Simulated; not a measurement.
# Al(111) with 4 layers of random Al-Ir, 2x2: scattering by chemical disorder

How strongly does chemical disorder scatter in Al(111) with 4 layers of random Al-Ir, 2x2?

Program: an electronic-structure code. Level of theory: plane-wave DFT, PBE, PAW files; ballistic transport by layer matching (Landauer), zero bias; PAW set soft_1. Results are calculated unless marked as measured.

Report form: the programs' logs are mostly left out.

### Step 1. Set-up

The cell holds 40 atoms: 38 Al and 2 Ir. Its edges and angles: a = 5.725 Å, b = 5.725 Å, c = 23.429 Å, α = 93.5°, β = 86.5°, γ = 120.0°. It derives from Al. Regions: lead, 24 atoms (24 Al); scattering region, 16 atoms (14 Al and 2 Ir). The structure is stacked along c, and the current runs across the ab planes.

### Step 2. With 4 alloy layers

In 4 layers a share of 0.125 of the sites is given to Ir at random. The layers about the cell's end stay perfect and serve as the lead. Energies from -0.05 to 0.05 eV in steps of 0.05 eV are too few for the program's thermal sum, so it prints no conductance; for a metal the transmission near the Fermi level serves, at a fraction of the cost.

input.yaml

```yaml
crystal:
  lattice:
    - [5.7246940741, 0.0, 0.0]
    - [-2.862347037, 4.957730497, 0.0]
    - [1.4311735185, -0.8262884162, 23.3709656917]
  atoms:
    - { symbol: Al, position: [0.9916666667, 0.0083333333, 0.05] }
    - { symbol: Al, position: [0.9916666667, 0.5083333333, 0.05] }
    - { symbol: Al, position: [0.4916666667, 0.0083333333, 0.05] }
    - { symbol: Al, position: [0.4916666667, 0.5083333333, 0.05] }
    - { symbol: Al, position: [0.1416666667, 0.3583333333, 0.15] }
    - { symbol: Al, position: [0.1416666667, 0.8583333333, 0.15] }
    - { symbol: Al, position: [0.6416666667, 0.3583333333, 0.15] }
    - { symbol: Al, position: [0.6416666667, 0.8583333333, 0.15] }
[... 28 atom lines left out ...]
    - { symbol: Al, position: [0.8416666667, 0.1583333333, 0.95] }
    - { symbol: Al, position: [0.8416666667, 0.6583333333, 0.95] }
    - { symbol: Al, position: [0.3416666667, 0.1583333333, 0.95] }
    - { symbol: Al, position: [0.3416666667, 0.6583333333, 0.95] }
kpoints:
  mp_grid: { grid: [5, 5, 1] }
hamiltonian:
  xc: pbe
  pseudopotentials: { kind: paw, paw: { folder: soft_1 } }
scf:
  occupations: { method: fermi_dirac, width: 0.1 }
output:
  transmission:
    leads: [[0, 4]]
    kmesh: [10, 10]
    e_range: [-0.05, 0.05]
    de: 0.05
  write_potential: true
  write_density: true
  volumetric_format: npy
```

The run is started by

```sh
$ dft run input.yaml --threads 4 --pin off --max-ram 15360MiB --backend cpu --events-out ev --progress --plain --runs-dir out
```

Elapsed: 4 min, on 4 threads of Arm Neoverse V1, shared host; peak memory 2.1 GiB.

This step gave:

```
free energy                                    : -44301.3312 eV
energy at zero smearing                        : -44301.0341 eV
Fermi energy                                   : 8.564 eV
cell area                                      : 28.38 Å²
transmission per spin nearest the Fermi level  : 3.064
open channels per spin nearest the Fermi level : 5.41
step of the lead's potential                   : 22.6 meV
```

Per spin. Table of transmission, zone mean by energy, zero at the Fermi level:

| energy (eV) | transmission, zone mean |
| --- | --- |
| -0.0500 | 3.01 |
| 0.0000 | 3.06 |
| 0.0500 | 3.11 |

Per spin. Table of open channels, zone mean, lead by energy, zero at the Fermi level:

| energy (eV) | open channels, zone mean, lead |
| --- | --- |
| -0.0500 | 5.23 |
| 0.0000 | 5.41 |
| 0.0500 | 5.59 |

Transmission over k1 and k2. At 0.0000 eV from the Fermi level.

Values, 10 rows by 10 columns:
```
2.80 4.12 3.94 3.08 3.01 3.58 3.38 2.73 2.28 2.19
2.60 3.94 3.03 3.78 3.43 3.33 3.35 2.51 2.24 2.28
3.30 3.08 3.78 3.04 2.81 2.79 3.34 3.25 2.51 2.73
3.62 3.01 3.43 2.81 2.92 2.43 2.68 3.34 3.35 3.38
3.26 3.58 3.33 2.79 2.43 2.74 2.43 2.79 3.33 3.58
3.62 3.38 3.35 3.34 2.68 2.43 2.92 2.81 3.43 3.01
3.30 2.73 2.51 3.25 3.34 2.79 2.81 3.04 3.78 3.08
2.60 2.28 2.24 2.51 3.35 3.33 3.43 3.78 3.03 3.94
2.80 2.19 2.28 2.73 3.38 3.58 3.01 3.08 3.94 4.12
1.91 2.80 2.60 3.30 3.62 3.26 3.62 3.30 2.60 2.80
```
Columns: k1 (b1) from -0.5 to 0.4; rows upwards: k2 (b2) from -0.5 to 0.4.

Open channels over k1 and k2. At 0.0000 eV from the Fermi level.

Ten even steps from '_' (3.00) to '@' (7.00):
```
++####++####++__::__
::##++@@@@++##::::::
::++@@@@@@@@@@++::__
++##@@@@####@@@@##++
::##++@@##@@##@@++##
++++##@@@@####@@@@##
::__::++@@@@@@@@@@++
::::::::##++@@@@++##
++__::__++####++####
::++::::++::++::::++
```
Columns: k1 (b1) from -0.5 to 0.4; rows upwards: k2 (b2) from -0.5 to 0.4.

Over the solved energies the transmission per spin lies between 3.01 and 3.11, out of 5.41 channels of the lead on average (up to 5.59).

### Step 3. With 8 alloy layers

In 8 layers a share of 0.125 of the sites is given to Ir at random. A fresh draw is used; the growth of the resistance with length is what counts.

System of this step: Al(111) with 8 layers of random Al-Ir, 2x2. The cell holds 56 atoms: 52 Al and 4 Ir. Cell: a = 5.725 Å, b = 5.725 Å, c = 32.761 Å, α = 87.5°, β = 92.5°, γ = 120.0°. It derives from Al. Regions: lead, 24 atoms (24 Al); scattering region, 32 atoms (28 Al and 4 Ir). The structure is stacked along c, and the current runs across the ab planes.

input.yaml

```yaml
crystal:
  lattice:
    - [5.7246940741, 0.0, 0.0]
    - [-2.862347037, 4.957730497, 0.0]
    - [-1.4311735185, 0.8262884162, 32.7193519684]
  atoms:
    - { symbol: Al, position: [0.005952381, 0.994047619, 0.0357142857] }
    - { symbol: Al, position: [0.005952381, 0.494047619, 0.0357142857] }
    - { symbol: Al, position: [0.505952381, 0.994047619, 0.0357142857] }
    - { symbol: Al, position: [0.505952381, 0.494047619, 0.0357142857] }
    - { symbol: Al, position: [0.1845238095, 0.3154761905, 0.1071428571] }
    - { symbol: Al, position: [0.1845238095, 0.8154761905, 0.1071428571] }
    - { symbol: Al, position: [0.6845238095, 0.3154761905, 0.1071428571] }
    - { symbol: Al, position: [0.6845238095, 0.8154761905, 0.1071428571] }
[... 44 atom lines left out ...]
    - { symbol: Al, position: [0.3273809524, 0.1726190476, 0.9642857143] }
    - { symbol: Al, position: [0.3273809524, 0.6726190476, 0.9642857143] }
    - { symbol: Al, position: [0.8273809524, 0.1726190476, 0.9642857143] }
    - { symbol: Al, position: [0.8273809524, 0.6726190476, 0.9642857143] }
kpoints:
  mp_grid: { grid: [5, 5, 1] }
hamiltonian:
  xc: pbe
  pseudopotentials: { kind: paw, paw: { folder: soft_1 } }
scf:
  occupations: { method: fermi_dirac, width: 0.1 }
output:
  transmission:
    leads: [[0, 4]]
    kmesh: [10, 10]
    e_range: [-0.05, 0.05]
    de: 0.05
  write_potential: true
  write_density: true
  volumetric_format: npy
```

Wall time 5.3 min (4 threads); peak memory 3.4 GiB; 20 min of CPU time.

This step gave:

| Item | Value |
| --- | --- |
| free energy | -75703.5728 eV |
| energy at zero smearing | -75703.1926 eV |
| Fermi energy | 8.845 eV |
| transmission per spin nearest the Fermi level | 1.739 |
| open channels per spin nearest the Fermi level | 5.59 |
| step of the lead's potential | 8.2 meV |

Per spin. The transmission, zone mean by energy, zero at the Fermi level:

| energy (eV) | transmission, zone mean |
| --- | --- |
| -0.0500 | 1.75 |
| 0.0000 | 1.74 |
| 0.0500 | 1.72 |

Over the solved energies the transmission per spin lies between 1.72 and 1.75, out of 5.46 channels of the lead on average (up to 5.59).

### Step 4. With 12 alloy layers

In 12 layers a share of 0.125 of the sites is given to Ir at random. A fresh draw is used; the growth of the resistance with length is what counts.

System of this step: Al(111) with 12 layers of random Al-Ir, 2x2. The cell holds 72 atoms: 66 Al and 6 Ir. Cell: a = 5.725 Å, b = 5.725 Å, c = 42.068 Å, α = 90.0°, β = 90.0°, γ = 120.0°. It derives from Al. Regions: lead, 24 atoms (24 Al); scattering region, 48 atoms (42 Al and 6 Ir). The structure is stacked along c, and the current runs across the ab planes.

input.yaml

```yaml
crystal:
  lattice:
    - [5.7246940741, 0.0, 0.0]
    - [-2.862347037, 4.957730497, 0.0]
    - [0.0, 0.0, 42.0677382451]
  atoms:
    - { symbol: Al, position: [0.0, 0.0, 0.0277777778] }
    - { symbol: Al, position: [0.0, 0.5, 0.0277777778] }
    - { symbol: Al, position: [0.5, 0.0, 0.0277777778] }
    - { symbol: Al, position: [0.5, 0.5, 0.0277777778] }
    - { symbol: Al, position: [0.1666666667, 0.3333333333, 0.0833333333] }
    - { symbol: Al, position: [0.1666666667, 0.8333333333, 0.0833333333] }
    - { symbol: Al, position: [0.6666666667, 0.3333333333, 0.0833333333] }
    - { symbol: Al, position: [0.6666666667, 0.8333333333, 0.0833333333] }
[... 60 atom lines left out ...]
    - { symbol: Al, position: [0.3333333333, 0.1666666667, 0.9722222222] }
    - { symbol: Al, position: [0.3333333333, 0.6666666667, 0.9722222222] }
    - { symbol: Al, position: [0.8333333333, 0.1666666667, 0.9722222222] }
    - { symbol: Al, position: [0.8333333333, 0.6666666667, 0.9722222222] }
kpoints:
  mp_grid: { grid: [5, 5, 1] }
hamiltonian:
  xc: pbe
  pseudopotentials: { kind: paw, paw: { folder: soft_1 } }
scf:
  occupations: { method: fermi_dirac, width: 0.1 }
output:
  transmission:
    leads: [[0, 4]]
    kmesh: [10, 10]
    e_range: [-0.05, 0.05]
    de: 0.05
  write_potential: true
  write_density: true
  volumetric_format: npy
```

The job ended after 13 min (4 threads; peak memory 5.9 GiB; 45 min of CPU time).

This step gave:

- free energy: -107104.6903 eV
- energy at zero smearing: -107104.1738 eV
- Fermi energy: 8.991 eV
- transmission per spin nearest the Fermi level: 1.264
- step of the lead's potential: 15.1 meV

Per spin. Table of transmission, zone mean by energy, zero at the Fermi level:

| energy (eV) | transmission, zone mean |
| --- | --- |
| -0.0500 | 1.26 |
| 0.0000 | 1.26 |
| 0.0500 | 1.27 |

Over the solved energies the transmission per spin lies between 1.26 and 1.27, out of 5.52 channels of the lead on average (up to 5.59).

### Step 5. The fit

This step: plane-wave DFT, PBE, PAW files; ballistic transport by layer matching (Landauer), zero bias; residual resistivity from the slope of the area resistance, atoms on the host's lattice; PAW set soft_1.

This step gave:

```yaml
resistivity: 91.56 µΩ cm
intercept: -0.3152 fΩ m²
scatter_about_the_fit: 0.03109 fΩ m²
```

Resistance, by row:

| run | length (Å) | T | channels N | RA (fΩ m²) |
| --- | --- | --- | --- | --- |
| n4 | 9.348 | 3.063 | 5.41 | 0.5188 |
| n8 | 18.7 | 1.735 | 5.463 | 1.441 |
| n12 | 28.05 | 1.265 | 5.517 | 2.231 |

Area resistance against length of the alloy:

| length of the alloy (Å) | area resistance (fΩ m²) |
| --- | --- |
| 9.35 | 0.519 |
| 18.70 | 1.44 |
| 28.05 | 2.23 |

The area resistance goes from 0.52 to 2.2 fΩ m² between 9.3 and 28.0 Å, a slope of 92 µΩ cm.

By hand from the end points: (2.231 − 0.5188) fΩ m² / (28.05 − 9.35) Å = 92 µΩ cm, since 1 fΩ m² per Å is 1000 µΩ cm.

### Step 6. What came out

```json
{
 "resistivity from the slope": "91.6 µΩ cm",
 "area resistance over 9.35 Å": "0.519 fΩ m²",
 "area resistance over 18.7 Å": "1.44 fΩ m²",
 "area resistance over 28.0 Å": "2.23 fΩ m²"
}
```

In words: The slope gives 92 µΩ cm. The points scatter by 0.031 fΩ m² about the line, with one random draw a length in a 2x2 cell, so the slope is a rough value. The lead's own channel count moves between the runs (5.41, 5.46 and 5.52), which shifts RA and the slope too. Read with a model of isotropic scattering on a spherical Fermi surface and the lead's 1.5×10¹⁵ S/m², this slope means a mean free path near 5.6 Å; over these lengths the model's slope is within 3 % of its bulk resistivity, though a free path of a few ångströms strains the picture. The draw over the shortest length came out nearly ordered, with 8 symmetry operations, so that point is a poor sample of a random alloy. The atoms sit on the host's lattice, so scattering by size misfit is left out. Spin-orbit coupling is left out, which matters for Ir.

[Logs are printed without paths, hosts, clocks, repeated set-up lines and the standing remarks that a program may print on its own settings, such as how far it seeks lower states.]

[Hosts, paths, dates, database ids (printed as entryN), source tags and the programs' standing remarks are cut or masked in the printed files.]
